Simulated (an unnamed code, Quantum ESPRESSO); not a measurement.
**Mode couplings of MnPt (P4/mmm) in a second program**

Aim: mode couplings and λ of MnPt (P4/mmm) by double-delta sums in Quantum ESPRESSO. The first relaxation steps of the session are not shown, so no cell shown is the starting entry, unless a step says so.

Main program and level: the unnamed code and Quantum ESPRESSO 7.5; DFT PBEsol, scalar-relativistic, plane waves, PAW, in the first sound run; inputs show where later runs differ.

This is a report of a sequence of runs, with most program output left out.

### 1. The cell after earlier relaxation steps

It takes space group P4/mmm (No. 123, tetragonal). Conventional cell: a = 2.852 Å, b = 2.852 Å, c = 3.525 Å, α = 90.00°, β = 90.00°, γ = 90.00°. Mn has 8 Pt at 2.68 Å and 4 Mn at 2.85 Å nearest. Nearest to Pt lie 8 Mn at 2.68 Å and 4 Pt at 2.85 Å. Farther neighbours are not listed.

### 2. Relaxing tightly for phonons

Residual forces and stress shift phonon frequencies, so the cell is relaxed again, with tight thresholds and the mesh and smearing of this input. Earlier relaxation steps are not shown.

input.yaml

```yaml
crystal:
  lattice:
    - [2.8522324007, 0.0, 0.0]
    - [0.0, 2.8522324007, 0.0]
    - [0.0, 0.0, 3.5252539959]
  atoms:
    - { symbol: Mn, position: [0.0, 0.0, 0.0], spin: 4.03 }
    - { symbol: Pt, position: [0.5, 0.5, 0.5], spin: 0.46 }
kpoints:
  mp_grid: { grid: [10, 10, 8] }
hamiltonian:
  xc: pbesol
scf:
  occupations: { method: gaussian, width: 0.15 }
output:
  forces: true
  stress: true
  eigenvalues: true
  populations: true
magnetization:
  spin_polarized: true
relax:
  adjacent_minimum: "off"
  f_tol: 0.001
  max_steps: 60
  cell: { stress_tol: 0.01 }
```

The run is started by

```console
> dft run input.yaml --threads 4 --pin off --max-ram 8192MiB --backend cpu --events-out ev --progress --plain --runs-dir out
```

Elapsed: 7.1 s, on 4 threads of Arm Neoverse V2, shared host; peak memory 0.41 GiB; 25 s of CPU time.

Little changed from the start: no atom moved by 0.005 Å and no cell edge by 0.1 %.

Numbers from this step:

| Quantity | Value |
| --- | --- |
| magnetization | 4.189 μB |
| absolute magnetization | 4.251 μB |
| site moments | 3.667, 0.4134 μB |
| pressure | 0.002490 GPa |
| volume per atom | 14.34 Å³ |
| metallic on mesh | yes |
| gap on the k-mesh | 0 eV |

The largest force is now zero by symmetry and the largest stress component 0.0034 GPa.

### 3. Ground state with pw.x

ph.x needs a tightly converged ground state on the same k mesh; the cell is that of the step before.

This step: DFT PBEsol, scalar-relativistic, plane waves, GBRV ultrasoft pseudopotentials (Quantum ESPRESSO 7.5).

pw.in

```
&control
   calculation = 'scf'
   prefix = 'x'
   outdir = './tmp'
   pseudo_dir = './pseudo'
   tprnfor = .true.
   tstress = .true.
/
&system
   ibrav = 6
   celldm(1) = 5.39024813
   celldm(3) = 1.23573016
   nat = 2
   ntyp = 2
   ecutwfc = 52.0
   ecutrho = 416.0
   occupations = 'smearing'
   smearing = 'mv'
   degauss = 0.01469973
   nbnd = 26
   nspin = 2
   starting_magnetization(1) = 0.269
   starting_magnetization(2) = 0.028
/
&electrons
   conv_thr = 1.0d-11
   mixing_beta = 0.5
/
ATOMIC_SPECIES
 Mn     54.9380  Mn.upf
 Pt    195.0840  Pt.upf
ATOMIC_POSITIONS crystal
 Mn     0.000000000   0.000000000   0.000000000
 Pt     0.500000000   0.500000000   0.500000000
K_POINTS automatic
 8 8 6 0 0 0
```

The run is started by

```console
> OMP_NUM_THREADS=1 mpirun -n 4 pw.x -nk 4 -in pw.in > pw.x.log
```

This step gave:

| Item | Value |
| --- | --- |
| pressure | 0.9087 GPa |
| magnetization | 4.31 μB |

With these potentials, mesh and smearing the cell is at 0.91 GPa.

### 4. Phonons and couplings with ph.x: cold smearing of 0.2 eV

ph.x gives each mode's frequency and linewidth; λ of a mode follows from Gaussian double-delta sums over the k mesh, here at four widths.

ph.in

```
phonons and couplings
&inputph
   prefix = 'x'
   outdir = './tmp'
   tr2_ph = 1.0d-15
   fildyn = 'x.dyn'
   fildvscf = 'dvscf'
   ldisp = .true.
   nq1 = 2
   nq2 = 2
   nq3 = 2
   electron_phonon = 'simple'
   el_ph_ngauss = 0
   el_ph_sigma = 0.00734986
   el_ph_nsigma = 4
   alpha_mix(1) = 0.5
   amass(1) = 54.938
   amass(2) = 195.084
/
```

The run is started by

```console
> OMP_NUM_THREADS=1 mpirun -n 4 ph.x -nk 4 -in ph.in > ph.x.log
```

Numbers from this step:

* highest frequency, solved or plainly interpolated: 269.9 cm⁻¹
* omega log against width: 8.479, 7.236, 7.301, 7.331 meV, at widths 0.1 to 0.4 eV

As ph.x prints them, no sum rule imposed; at the zone centre the sum is no linewidth. Double-delta sums:

| q1 | q2 | q3 | star | mode | omega (meV) | lambda_q, sigma 0.1 eV | lambda_q, sigma 0.2 eV | lambda_q, sigma 0.3 eV | lambda_q, sigma 0.4 eV | half width at sigma 0.2 (meV) |
| --- | --- | --- | --- | --- | --- | --- | --- | --- | --- | --- |
| 0 | 0 | 0 | 1 | 1 | -1.079 | 0 | 0 | 0 | 0 | 0 |
| 0 | 0 | 0 | 1 | 2 | 1.058 | 0 | 0 | 0 | 0 | 0 |
| 0 | 0 | 0 | 1 | 3 | 1.058 | 0 | 0 | 0 | 0 | 0 |
| 0 | 0 | 0 | 1 | 4 | 22.52 | 0.0012 | 0.0061 | 0.0073 | 0.012 | 0.006204 |
| 0 | 0 | 0 | 1 | 5 | 22.52 | 0.0012 | 0.0061 | 0.0073 | 0.012 | 0.006204 |
| 0 | 0 | 0 | 1 | 6 | 28.55 | 0.0027 | 0.0092 | 0.0095 | 0.0098 | 0.0151 |
| 0 | 0 | 0.5 | 1 | 1 | 9.806 | 0.0129 | 0.0463 | 0.051 | 0.0574 | 0.008933 |
| 0 | 0 | 0.5 | 1 | 2 | 9.806 | 0.0129 | 0.0463 | 0.051 | 0.0574 | 0.008933 |
| 0 | 0 | 0.5 | 1 | 3 | 13.29 | 0.0921 | 0.043 | 0.0457 | 0.051 | 0.01526 |
| 0 | 0 | 0.5 | 1 | 4 | 21.71 | 0.0028 | 0.0128 | 0.0181 | 0.0205 | 0.01212 |
| 0 | 0 | 0.5 | 1 | 5 | 21.71 | 0.0028 | 0.0128 | 0.0181 | 0.0205 | 0.01212 |
| 0 | 0 | 0.5 | 1 | 6 | 32.99 | 0.0117 | 0.0111 | 0.0211 | 0.027 | 0.02428 |
| 0 | 0.5 | 0 | 2 | 1 | 12.08 | 0.0074 | 0.063 | 0.0779 | 0.0728 | 0.01849 |
| 0 | 0.5 | 0 | 2 | 2 | 12.79 | 0.0526 | 0.1394 | 0.1242 | 0.101 | 0.04582 |
| 0 | 0.5 | 0 | 2 | 3 | 19.35 | 0.1063 | 0.0753 | 0.0459 | 0.0315 | 0.0567 |
| 0 | 0.5 | 0 | 2 | 4 | 20.2 | 0.0049 | 0.0101 | 0.0286 | 0.0376 | 0.00823 |
| 0 | 0.5 | 0 | 2 | 5 | 26.63 | 0.0158 | 0.0135 | 0.0131 | 0.0133 | 0.01923 |
| 0 | 0.5 | 0 | 2 | 6 | 33.46 | 0.1206 | 0.1742 | 0.1295 | 0.0931 | 0.3918 |
| 0 | 0.5 | 0.5 | 2 | 1 | 4.527 | 0.7766 | 1.596 | 1.49 | 1.395 | 0.06567 |
| 0 | 0.5 | 0.5 | 2 | 2 | 11.5 | 0.0155 | 0.0682 | 0.0984 | 0.1007 | 0.01811 |
| 0 | 0.5 | 0.5 | 2 | 3 | 11.82 | 0.0427 | 0.0262 | 0.0211 | 0.0237 | 0.007361 |
| 0 | 0.5 | 0.5 | 2 | 4 | 19.28 | 0.0185 | 0.013 | 0.0116 | 0.0148 | 0.009677 |
| 0 | 0.5 | 0.5 | 2 | 5 | 28.75 | 0.0033 | 0.008 | 0.0125 | 0.017 | 0.01328 |
| 0 | 0.5 | 0.5 | 2 | 6 | 32.3 | 0.0053 | 0.0108 | 0.013 | 0.0152 | 0.02258 |
| 0.5 | 0.5 | 0 | 1 | 1 | 12.69 | 8.00e-4 | 0.0274 | 0.0518 | 0.0687 | 0.00885 |
| 0.5 | 0.5 | 0 | 1 | 2 | 17.44 | 0.0227 | 0.027 | 0.0216 | 0.0192 | 0.0165 |
| 0.5 | 0.5 | 0 | 1 | 3 | 17.44 | 0.0227 | 0.027 | 0.0216 | 0.0192 | 0.0165 |
| 0.5 | 0.5 | 0 | 1 | 4 | 23.41 | 8.00e-4 | 0.0049 | 0.0098 | 0.0178 | 0.005376 |
| 0.5 | 0.5 | 0 | 1 | 5 | 31.73 | 0.0155 | 0.0141 | 0.0125 | 0.0121 | 0.02845 |
| 0.5 | 0.5 | 0 | 1 | 6 | 31.73 | 0.0155 | 0.0141 | 0.0125 | 0.0121 | 0.02845 |
| 0.5 | 0.5 | 0.5 | 1 | 1 | 12.9 | 0.1018 | 0.0618 | 0.075 | 0.0815 | 0.02064 |
| 0.5 | 0.5 | 0.5 | 1 | 2 | 19.31 | 0.0126 | 0.0047 | 0.0074 | 0.0117 | 0.003557 |
| 0.5 | 0.5 | 0.5 | 1 | 3 | 19.31 | 0.0126 | 0.0047 | 0.0074 | 0.0117 | 0.003557 |
| 0.5 | 0.5 | 0.5 | 1 | 4 | 24.66 | 0.0136 | 0.036 | 0.0393 | 0.0418 | 0.04404 |
| 0.5 | 0.5 | 0.5 | 1 | 5 | 30.86 | 0.0253 | 0.0234 | 0.0268 | 0.0265 | 0.04479 |
| 0.5 | 0.5 | 0.5 | 1 | 6 | 30.86 | 0.0253 | 0.0234 | 0.0268 | 0.0265 | 0.04479 |

Mean over the q mesh without its centre; few wavevectors enter, so none of the widths can be taken as converged. Table of coupling constant λ, lambda by Gaussian width:

| Gaussian width (eV) | coupling constant λ, lambda |
| --- | --- |
| 0.100 | 0.392 |
| 0.200 | 0.691 |
| 0.300 | 0.664 |
| 0.400 | 0.630 |

λ runs from 0.392 at 0.1 eV to 0.630 at 0.4 eV.

### 5. Ground state with pw.x

Edit pw.in of step 3 so:

```diff
@@ -14,4 +14,4 @@
    ntyp = 2
-   ecutwfc = 52.0
-   ecutrho = 416.0
+   ecutwfc = 30.0
+   ecutrho = 240.0
    occupations = 'smearing'
```

The run is started by

```console
> OMP_NUM_THREADS=1 mpirun -n 4 pw.x -nk 4 -in pw.in > pw.x.log
```

This step gave:

* pressure: -17.00 GPa
* magnetization: 4.32 μB

With these potentials, mesh and smearing the cell is at -17 GPa; at this low cutoff most of that is Pulay stress.

### 6. Phonons and couplings with ph.x: cold smearing of 0.2 eV (run 2)

ph.in is that of step 4.

The run is started by

```console
> OMP_NUM_THREADS=1 mpirun -n 4 ph.x -nk 4 -in ph.in > ph.x.log
```

Numbers from this step:

* highest frequency, solved or plainly interpolated: 269.7 cm⁻¹
* omega log against width: 8.931, 7.333, 7.357, 7.371 meV, at widths 0.1 to 0.4 eV

As ph.x prints them, no sum rule imposed; at the zone centre the sum is no linewidth. Double-delta sums:

| q1 | q2 | q3 | star | mode | omega (meV) | lambda_q, sigma 0.1 eV | lambda_q, sigma 0.2 eV | lambda_q, sigma 0.3 eV | lambda_q, sigma 0.4 eV | half width at sigma 0.2 (meV) |
| --- | --- | --- | --- | --- | --- | --- | --- | --- | --- | --- |
| 0 | 0 | 0 | 1 | 1 | -0.6963 | 0 | 0 | 0 | 0 | 0 |
| 0 | 0 | 0 | 1 | 2 | 0.3223 | 0 | 0 | 0 | 0 | 0 |
| 0 | 0 | 0 | 1 | 3 | 0.3223 | 0 | 0 | 0 | 0 | 0 |
| 0 | 0 | 0 | 1 | 4 | 22.41 | 9.00e-4 | 0.0057 | 0.0071 | 0.0119 | 0.005707 |
| 0 | 0 | 0 | 1 | 5 | 22.41 | 9.00e-4 | 0.0057 | 0.0071 | 0.0119 | 0.005707 |
| 0 | 0 | 0 | 1 | 6 | 28.5 | 0.0024 | 0.009 | 0.0095 | 0.0098 | 0.01452 |
| 0 | 0 | 0.5 | 1 | 1 | 9.788 | 0.0123 | 0.046 | 0.0509 | 0.0574 | 0.008768 |
| 0 | 0 | 0.5 | 1 | 2 | 9.788 | 0.0123 | 0.046 | 0.0509 | 0.0574 | 0.008768 |
| 0 | 0 | 0.5 | 1 | 3 | 13.24 | 0.0979 | 0.0446 | 0.046 | 0.0511 | 0.01551 |
| 0 | 0 | 0.5 | 1 | 4 | 21.43 | 0.0028 | 0.0133 | 0.0188 | 0.0211 | 0.0122 |
| 0 | 0 | 0.5 | 1 | 5 | 21.43 | 0.0028 | 0.0133 | 0.0188 | 0.0211 | 0.0122 |
| 0 | 0 | 0.5 | 1 | 6 | 32.79 | 0.013 | 0.0118 | 0.0217 | 0.0274 | 0.02514 |
| 0 | 0.5 | 0 | 2 | 1 | 12.04 | 0.0077 | 0.0657 | 0.0799 | 0.074 | 0.01894 |
| 0 | 0.5 | 0 | 2 | 2 | 12.78 | 0.0496 | 0.1385 | 0.1242 | 0.101 | 0.04504 |
| 0 | 0.5 | 0 | 2 | 3 | 19.34 | 0.1101 | 0.0753 | 0.0458 | 0.0313 | 0.05596 |
| 0 | 0.5 | 0 | 2 | 4 | 19.89 | 0.0056 | 0.0101 | 0.0286 | 0.0379 | 0.00794 |
| 0 | 0.5 | 0 | 2 | 5 | 26.43 | 0.0161 | 0.0135 | 0.013 | 0.0133 | 0.01873 |
| 0 | 0.5 | 0 | 2 | 6 | 33.43 | 0.1167 | 0.1745 | 0.1301 | 0.0934 | 0.388 |
| 0 | 0.5 | 0.5 | 2 | 1 | 4.544 | 0.6739 | 1.545 | 1.466 | 1.38 | 0.06344 |
| 0 | 0.5 | 0.5 | 2 | 2 | 11.46 | 0.0158 | 0.071 | 0.1006 | 0.1023 | 0.01857 |
| 0 | 0.5 | 0.5 | 2 | 3 | 11.71 | 0.0403 | 0.0263 | 0.0212 | 0.024 | 0.007196 |
| 0 | 0.5 | 0.5 | 2 | 4 | 19.01 | 0.0202 | 0.0133 | 0.0115 | 0.0148 | 0.009512 |
| 0 | 0.5 | 0.5 | 2 | 5 | 28.62 | 0.0031 | 0.0079 | 0.0123 | 0.0168 | 0.01294 |
| 0 | 0.5 | 0.5 | 2 | 6 | 32.28 | 0.0046 | 0.0104 | 0.0127 | 0.015 | 0.02155 |
| 0.5 | 0.5 | 0 | 1 | 1 | 12.67 | 8.00e-4 | 0.0261 | 0.0508 | 0.0681 | 0.008354 |
| 0.5 | 0.5 | 0 | 1 | 2 | 17.43 | 0.0235 | 0.0273 | 0.0217 | 0.0191 | 0.0165 |
| 0.5 | 0.5 | 0 | 1 | 3 | 17.43 | 0.0235 | 0.0273 | 0.0217 | 0.0191 | 0.0165 |
| 0.5 | 0.5 | 0 | 1 | 4 | 23.15 | 9.00e-4 | 0.0051 | 0.0099 | 0.018 | 0.005459 |
| 0.5 | 0.5 | 0 | 1 | 5 | 31.65 | 0.0152 | 0.0137 | 0.0122 | 0.0119 | 0.02725 |
| 0.5 | 0.5 | 0 | 1 | 6 | 31.65 | 0.0152 | 0.0137 | 0.0122 | 0.0119 | 0.02725 |
| 0.5 | 0.5 | 0.5 | 1 | 1 | 12.9 | 0.1069 | 0.0606 | 0.0736 | 0.0804 | 0.02006 |
| 0.5 | 0.5 | 0.5 | 1 | 2 | 19.31 | 0.0126 | 0.0048 | 0.0074 | 0.0117 | 0.003598 |
| 0.5 | 0.5 | 0.5 | 1 | 3 | 19.31 | 0.0126 | 0.0048 | 0.0074 | 0.0117 | 0.003598 |
| 0.5 | 0.5 | 0.5 | 1 | 4 | 24.38 | 0.0135 | 0.038 | 0.041 | 0.0433 | 0.04491 |
| 0.5 | 0.5 | 0.5 | 1 | 5 | 30.79 | 0.0256 | 0.0238 | 0.0269 | 0.0266 | 0.04487 |
| 0.5 | 0.5 | 0.5 | 1 | 6 | 30.79 | 0.0256 | 0.0238 | 0.0269 | 0.0266 | 0.04487 |

Mean over the q mesh without its centre; few wavevectors enter, so none of the widths can be taken as converged. Table of coupling constant λ, lambda by Gaussian width:

| Gaussian width (eV) | coupling constant λ, lambda |
| --- | --- |
| 0.100 | 0.363 |
| 0.200 | 0.678 |
| 0.300 | 0.659 |
| 0.400 | 0.627 |

λ runs from 0.363 at 0.1 eV to 0.627 at 0.4 eV.

[end of part 1 of 2]

[Logs are printed without paths, hosts, clocks, repeated set-up lines and the standing remarks that a program may print on its own settings, such as how far it seeks lower states.]

[Hosts, paths, dates, database ids (printed as entryN), source tags and the programs' standing remarks are cut or masked in the printed files.]
